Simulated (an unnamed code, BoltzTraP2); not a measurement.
# Band extrema and thermoelectric coefficients of CsLiH2 (invented, alpha-NaFeO2 type), part 2 of 5

Wanted: the gap, valleys, effective masses and constant-relaxation-time transport of CsLiH2 (invented, alpha-NaFeO2 type).

unnamed code; DFT PBEsol, scalar-relativistic, plane waves, PAW.

So far, gap on the ground-state mesh (eV): step 2 (a first look on a coarse mesh) 1.58; step 3 (relaxing cell and atoms) 1.68.

## Step 4: Relaxing the structure

Gaps and masses hang on the geometry, which is therefore relaxed at this level first.

The input, input.yaml:

```yaml
crystal:
  lattice:
    - [1.8135070857, 1.0470286279, 6.3846251647]
    - [-1.8135070857, 1.0470286279, 6.3846251647]
    - [0.0, -2.0940577844, 6.384625078]
  atoms:
    - { symbol: Li, position: [1.0, 0.0, 0.0] }
    - { symbol: Cs, position: [0.5, 0.5, 0.5] }
    - { symbol: H, position: [0.2755279905, 0.2755279905, 0.2755279905] }
    - { symbol: H, position: [0.7244720095, 0.7244720095, 0.7244720095] }
kpoints:
  mp_grid: { grid: [9, 9, 9] }
hamiltonian:
  xc: pbesol
scf:
  occupations: { method: gaussian, width: 0.02 }
output:
  forces: true
  stress: true
  eigenvalues: true
  write_density: true
  write_potential: true
  elf: true
  volumetric_format: npy
relax:
  adjacent_minimum: "off"
  f_tol: 0.005
  max_steps: 80
  cell: { stress_tol: 0.05 }
```

The run is started by

```sh
dft run input.yaml --threads 2 --pin off --max-ram 5120MiB --backend cpu --events-out ev --progress --plain --runs-dir out
```

Numbers of over 12 decimals in the logs are rounded to 6 here.

Output:

```text
[...]
Crystal: 4 atoms, lattice volume = 72.739 Å³
Basis set: ecut = 420 eV, 1419 PW (Γ), FFT grids on a1−a2, a2, −a2+a3, exchange–correlation on 50×90×50 points (8 copies of the dense FFT grid, shifted against one another)
Bands: 11, of which v1, the nominal top of the filled ones, is band 7 counted from 1 (6 counted from 0)
Symmetry: 12 space group operations
[...]
k-points: 85 of 729
[...]
SCF iter   1: F=—  HF=-5820.373500 eV  |F-HF|=—  |Δ(HF+E_count)|=         —  Δρ=5.74e-3  dr2=2.77e-2  ethr=1.77e-3  ⟨swp⟩=7.9  Hψ=7092  notcnv=0
[...]
SCF iter   6: F=-5820.364169 eV  HF=-5820.364169 eV  |F-HF|=2.71e-9  |Δ(HF+E_count)|=   2.29e-7  Δρ=1.79e-6  dr2=1.42e-9  ethr=7.14e-10  ⟨swp⟩=8.4  Hψ=6111  notcnv=0
SCF 1 converged in 6 iterations: F = -5820.364169 eV  dr2 = 1.42e-9
[...]
relax step   1: F+E_penalty+E_count = -5820.36416881 eV  Δ(F+E_penalty+E_count) = +0.000e0 eV  max|allowed force component| = 2.853e-2 eV/Å  Δτ_max = 0.0000 Å  P = -0.293 GPa  Ω = 72.739 Å³  (6 SCF iters, dr2 threshold 1.00e-7 eV, accepted)
Crystal: 4 atoms, lattice volume = 71.855 Å³
Basis set: ecut = 420 eV, 1407 PW (Γ), FFT grids on a1−a2, a2, −a2+a3, exchange–correlation on 50×90×50 points (8 copies of the dense FFT grid, shifted against one another)
[...]
SCF iter   5: F=-5820.364882 eV  HF=-5820.364882 eV  |F-HF|=2.24e-10  |Δ(HF+E_count)|=   1.40e-7  Δρ=2.19e-6  dr2=2.98e-9  ethr=2.32e-9  ⟨swp⟩=8.8  Hψ=6151  notcnv=0
SCF 2 converged in 5 iterations: F = -5820.364882 eV  dr2 = 2.98e-9
relax step   2: F+E_penalty+E_count = -5820.36488200 eV  Δ(F+E_penalty+E_count) = -7.132e-4 eV  max|allowed force component| = 4.045e-2 eV/Å  Δτ_max = 0.0219 Å  P = +0.031 GPa  Ω = 71.855 Å³  energy of the carried Pulay correction = +2.413e-4 eV  (5 SCF iters, dr2 threshold 3.24e-7 eV, accepted)
Crystal: 4 atoms, lattice volume = 71.900 Å³
[...]
SCF iter   4: F=-5820.365493 eV  HF=-5820.365493 eV  |F-HF|=2.05e-8  |Δ(HF+E_count)|=   1.07e-7  Δρ=1.66e-5  dr2=7.10e-8  ethr=7.30e-10  ⟨swp⟩=7.0  Hψ=5732  notcnv=0
SCF 3 converged in 4 iterations: F = -5820.365493 eV  dr2 = 7.10e-8
relax step   3: F+E_penalty+E_count = -5820.36549326 eV  Δ(F+E_penalty+E_count) = -6.113e-4 eV  max|allowed force component| = 4.366e-3 eV/Å  Δτ_max = 0.0134 Å  P = -0.041 GPa  Ω = 71.900 Å³  energy of the carried Pulay correction = +2.289e-4 eV  (4 SCF iters, dr2 threshold 1.02e-7 eV, accepted)
[...]
relax step   4: F+E_penalty+E_count = -5820.36556507 eV  Δ(F+E_penalty+E_count) = -7.180e-5 eV  max|allowed force component| = 9.851e-5 eV/Å  Δτ_max = 0.0021 Å  P = -0.017 GPa  Ω = 71.769 Å³  energy of the carried Pulay correction = +2.648e-4 eV  (4 SCF iters, dr2 threshold 6.76e-9 eV, accepted)
[...]
SCF iter   5: F=-5820.365303 eV  HF=-5820.365303 eV  |F-HF|=1.00e-11  |Δ(HF+E_count)|=  1.96e-10  Δρ=1.59e-7  dr2=1.69e-11  ethr=1.00e-12  ⟨swp⟩=5.2  Hψ=3599  notcnv=0
SCF 5 converged in 5 iterations: F = -5820.365303 eV  dr2 = 1.69e-11
relax step   5: F+E_penalty+E_count = -5820.36530317 eV  Δ(F+E_penalty+E_count) = +2.619e-4 eV  max|allowed force component| = 9.899e-5 eV/Å  Δτ_max = 0.0000 Å  P = -0.020 GPa  Ω = 71.769 Å³  stress off target by 2.16e-2 GPa  SCF on the basis re-selected at this cell (its energy is not comparable with the rows above)  (5 SCF iters)
basis re-selected at this cell: Δ(F+E_penalty+E_count) = +2.619e-4 eV, ΔP = -0.003 GPa vs the last step (what re-selecting the basis moved, of the pressure what is left beyond the Pulay correction that the steps carried, after the strain that the cell walked since its last selection, with what the two solves' SCF thresholds leave and, on support functions, any second-order correction that the steps lacked; it is no m [...]
SCF converged after 5 iterations
Free energy (F): -5820.365303 eV
[...]
Internal energy: -5820.365303 eV  (E = F + TS)
E sigma→0 (E₀):  -5820.365303 eV
Fermi energy:    4.488484 eV
[...]
--- Forces (eV/Å), atoms counted from 1 ---
  atom   1  Li     0.00000000     0.00000000    -0.00000000
  atom   2  Cs     0.00000000     0.00000000    -0.00000000
  atom   3  H      0.00000000    -0.00000000     0.00009899
  atom   4  H     -0.00000000     0.00000000    -0.00009899
  max |Σ_I F_I| component: 2.71e-20 eV/Å
--- Stress (GPa, compression-positive) ---
       -0.021622      -0.000000       0.000000
       -0.000000      -0.021622      -0.000000
        0.000000      -0.000000      -0.015460
  P = ⅓ Tr σ = -0.0196 GPa (-0.196 kbar)
--- Band table (eV; the first three rows and the last of 85) ---
  k-point 0: bands = [... 3 lower, -3.7741, -3.7741, 0.4303, 3.6128, 5.9483, 9.0778, 9.0778, 11.1216]
  k-point 1: bands = [... 3 lower, -4.2259, -3.8649, 0.6255, 3.5341, 6.4581, 8.3206, 9.4793, 11.1625]
  k-point 2: bands = [... 3 lower, -5.0944, -4.0830, 1.0805, 3.3433, 6.6039, 8.4427, 9.6601, 10.6023]
  k-point 84: bands = [... 3 lower, -4.2242, -3.8651, 1.5819, 2.3021, 6.8868, 8.2826, 9.4499, 10.0228]
--- Relaxed structure (4 steps of the walk, 4 accepted, 1 SCFs on fresh bases) ---
[...]
cell:  # Å, volume = 71.7689 Å³
    - [1.805369, 1.042330, 6.356438]
    - [-1.805369, 1.042330, 6.356438]
    - [0, -2.084661, 6.356438]
  atoms:
    - { symbol: Li, position: [1.0, 1.1102230246251565e-16, 0.0] }
    - { symbol: Cs, position: [0.500000, 0.500000, 0.500000] }
    - { symbol: H, position: [0.275191, 0.275191, 0.275191] }
    - { symbol: H, position: [0.724809, 0.724809, 0.724809] }
```

The job ended after 18 s (2 threads of AMD EPYC 7R43, shared host; peak memory 0.46 GiB; 34 s of CPU time).

Relaxation path:

| step | energy less that of the first step (eV) | largest force component (eV/Å) | pressure (GPa) | volume (Å³) |
| --- | --- | --- | --- | --- |
| 1 | 0.0000 | 0.0285 | -0.29 | 72.74 |
| 2 | -0.0007 | 0.0405 | 0.03 | 71.85 |
| 3 | -0.0013 | 0.0044 | -0.04 | 71.90 |
| 4 | -0.0014 | 0.0001 | -0.02 | 71.77 |
| 5* | -0.0011 | 0.0001 | -0.02 | 71.77 |

Relaxation steps marked * repeat the geometry before them on a plane-wave basis chosen anew for their cell, so energy and pressure can jump there.

The run keeps the 12 symmetry operations that it works with, so distortions that break them were not tested.

| conventional cell, symmetrised | before | after | change |
| --- | --- | --- | --- |
| a (Å) | 3.627 | 3.611 | -0.4 % |
| b (Å) | 3.627 | 3.611 | -0.4 % |
| c (Å) | 19.154 | 19.069 | -0.4 % |
| volume (Å³/atom) | 18.18 | 17.94 | -1.3 % |

The relaxed structure:

```cif
data_structure
_symmetry_space_group_name_H-M 'P 1'
_symmetry_Int_Tables_number 1
_cell_length_a 6.6896
_cell_length_b 6.6896
_cell_length_c 6.6896
_cell_angle_alpha 31.314
_cell_angle_beta 31.314
_cell_angle_gamma 31.314
_cell_volume 71.77
loop_
_atom_site_label
_atom_site_type_symbol
_atom_site_fract_x
_atom_site_fract_y
_atom_site_fract_z
_atom_site_occupancy
Li1 Li 0.00000 0.00000 0.00000 1
Cs2 Cs 0.50000 0.50000 0.50000 1
H3 H 0.27519 0.27519 0.27519 1
H4 H 0.72481 0.72481 0.72481 1
```

This step gave:

| Quantity | Value |
| --- | --- |
| free energy | -5820.3653 eV |
| pressure | -0.01957 GPa |
| energy per atom | -1455.0913 eV |
| volume per atom | 17.94 Å³ |
| VBM k | 0.1111, 0.1111, -0.4444 |
| CBM k | 0.1111, -0.4444, -0.4444 |
| gap on the ground-state mesh | 1.736 eV |
| direct gap on the ground-state mesh | 1.794 eV |

ELF in the ac plane of the conventional cell at fractional y = 0.000, with atoms of Li and Cs and H within 0.2 Å of it. It is the smooth field of the valence electrons, not physical close to the nuclei.

Values in units of 1e-1, 24 rows by 14 columns, each cell a mean:
```
 5.8  4.6  1.7  0.8  2.1  3.6  4.3  4.4  4.1  3.0  1.4  0.6  2.7  5.2
 0.3  0.4  0.9  1.9  3.4  4.7  5.4  5.6  5.2  4.3  2.8  1.4  0.6  0.3
 0.2  0.2  0.5  1.0  1.7  2.5  2.9  3.0  2.8  2.2  1.5  0.8  0.4  0.2
 0.2  0.3  1.4  3.7  6.1  7.5  7.9  8.0  7.8  7.0  5.3  2.9  0.9  0.3
 0.9  0.8  1.2  2.8  5.1  6.9  7.7  7.8  7.4  6.2  4.3  2.2  1.1  0.9
 8.0  7.4  5.8  3.7  2.1  1.8  2.0  2.2  2.0  1.9  2.7  4.5  6.5  7.6
10.0 10.0  9.9  9.3  6.9  2.8  0.9  0.5  1.3  4.3  7.9  9.6  9.9 10.0
 8.9  8.5  7.5  5.6  3.2  1.2  0.5  0.4  0.6  1.8  4.1  6.4  8.0  8.7
 1.4  1.3  1.1  1.3  2.2  3.5  4.2  4.3  4.0  3.0  1.8  1.1  1.1  1.3
 0.9  0.8  0.7  1.2  2.8  5.5  7.4  7.8  6.9  4.6  2.3  1.0  0.8  0.8
 7.2  7.0  6.1  4.7  2.9  1.7  1.6  1.7  1.6  2.1  3.6  5.3  6.5  7.1
 3.0  4.4  7.3  8.5  7.9  4.8  1.6  0.6  2.5  6.3  8.2  8.3  6.1  3.6
 4.6  5.7  7.8  8.3  7.2  4.2  1.4  0.6  2.0  5.5  7.8  8.4  7.1  5.3
 6.0  5.6  4.6  3.3  2.2  2.0  2.6  2.8  2.3  1.8  2.4  3.8  5.1  5.8
 0.4  0.4  0.6  1.5  3.4  6.1  7.8  8.3  7.5  5.1  2.5  0.9  0.5  0.4
 2.7  2.4  1.7  1.4  1.7  2.3  2.7  2.8  2.6  2.0  1.5  1.5  2.0  2.6
 9.7  9.4  8.7  7.2  4.5  1.7  0.6  0.4  0.8  2.6  5.5  7.8  9.1  9.5
10.0  9.9  9.7  8.7  6.1  2.5  0.9  0.5  1.2  3.7  7.3  9.3  9.9 10.0
 6.4  5.6  4.1  2.7  2.2  2.6  3.2  3.4  3.0  2.2  2.1  3.0  4.8  6.0
 0.4  0.6  1.5  3.5  5.8  7.5  8.1  8.3  8.1  7.1  5.1  2.5  0.8  0.5
 0.1  0.3  1.3  3.2  5.3  6.6  7.2  7.4  7.1  6.3  4.6  2.3  0.7  0.2
 0.2  0.3  0.5  0.9  1.5  2.0  2.4  2.5  2.3  1.8  1.3  0.7  0.4  0.2
 0.5  0.4  0.7  1.9  3.8  5.5  6.3  6.5  6.1  5.0  3.2  1.5  0.6  0.5
 7.7  6.5  2.4  0.5  1.2  2.5  3.1  3.2  3.0  2.2  1.0  0.8  4.2  7.0
```
Columns run along a (3.6 Å), rows up along c (19.1 Å), edges of the conventional cell, whose origin can differ from the input's. Atoms in or near the plane, at fractional coordinates: Li at (0.00, 0.00), Cs at (0.00, 0.50), H at (0.00, 0.28), H at (0.00, 0.72).

Electrostatic potential energy in the ac plane of the conventional cell at fractional y = 0.000, with atoms of Li and Cs and H within 0.2 Å of it. With pseudopotentials it is smooth inside the atoms' cores, unlike the true potential.

Values in eV, 24 rows by 14 columns, each cell a mean:
```
-14 -11  -3   3   6   8   8   9   8   7   5   2  -7 -12
  5   5   6   7   7   8   8   8   8   8   7   6   6   5
  6   6   5   5   5   4   4   4   4   5   5   5   5   6
  4   4   3   2  -1  -4  -8  -9  -7  -3   0   2   3   4
  5   5   4   3   1  -3  -5  -6  -5  -1   1   3   5   5
  5   6   7   7   6   5   5   4   5   6   6   7   7   6
-19  -9   5   8   8   7   7   7   7   8   8   7   1 -14
  7   7   8   8   7   6   5   5   6   7   8   8   8   7
  8   8   8   8   7   7   6   6   6   7   8   8   8   8
  7   7   7   7   8   8   8   8   8   8   7   7   7   7
 -9  -8  -4   0   4   5   6   6   6   5   3  -1  -6  -8
-19 -20 -21 -18  -8   0   3   3   2  -2 -12 -20 -21 -19
-20 -20 -20 -15  -5   1   3   4   3   0  -9 -18 -21 -20
 -4  -2   0   3   5   6   7   7   7   6   4   2  -1  -3
  7   7   8   8   8   8   8   8   8   8   8   8   7   7
  9   9   8   8   7   6   6   6   6   7   7   8   8   9
  1   5   8   8   7   7   6   6   6   7   8   8   7   3
-16  -8   6   8   8   7   7   7   7   8   8   7   2 -12
  7   7   7   6   5   4   3   3   3   4   6   6   7   7
  5   4   4   2  -1  -5  -8  -9  -7  -3   0   3   4   5
  4   4   3   2   0  -3  -5  -6  -4  -1   1   3   4   4
  6   6   6   6   6   6   5   5   5   6   6   6   6   6
  3   4   5   6   7   8   8   8   8   8   7   6   5   4
-18 -16  -7   2   6   8   8   9   8   7   5   0 -11 -17
```
Columns run along a (3.6 Å; values clipped at the 3rd and 97th percentile), rows up along c (19.1 Å), edges of the conventional cell, whose origin can differ from the input's. Atoms in or near the plane, at fractional coordinates: Li at (0.00, 0.00), Cs at (0.00, 0.50), H at (0.00, 0.28), H at (0.00, 0.72).

Valence density in the ac plane of the conventional cell at fractional y = 0.000, with atoms of Li and Cs and H within 0.2 Å of it. It is the smooth field of the valence electrons, not physical close to the nuclei.

Ten steps, logarithmic in the rise over the least value, from '0' (0.0 e/Å³) to '9' (4.3 e/Å³), each cell a mean:
```
87310111110158
00001112111000
00011233221100
00124455543210
11123455443211
33222122212233
76431100012356
33211000001223
00000111110000
00011112111000
55432111123455
56665321245665
66665321245666
44332111112344
00001122111000
00000111110000
44321000011234
65431100012356
32222222222222
01124455543211
00123455443210
00011222221000
00001112111000
98410111110169
```
Columns run along a (3.6 Å), rows up along c (19.1 Å), edges of the conventional cell, whose origin can differ from the input's. Atoms in or near the plane, at fractional coordinates: Li at (0.00, 0.00), Cs at (0.00, 0.50), H at (0.00, 0.28), H at (0.00, 0.72).

[end of part 2 of 5]

[Launcher and loader lines and one remark on files are left out of these logs.]

[Logs are printed without paths, hosts, clocks, repeated set-up lines and the standing remarks that a program may print on its own settings, such as how far it seeks lower states.]

[Hosts, paths, dates, database ids (printed as entryN), source tags and the programs' standing remarks are cut or masked in the printed files.]
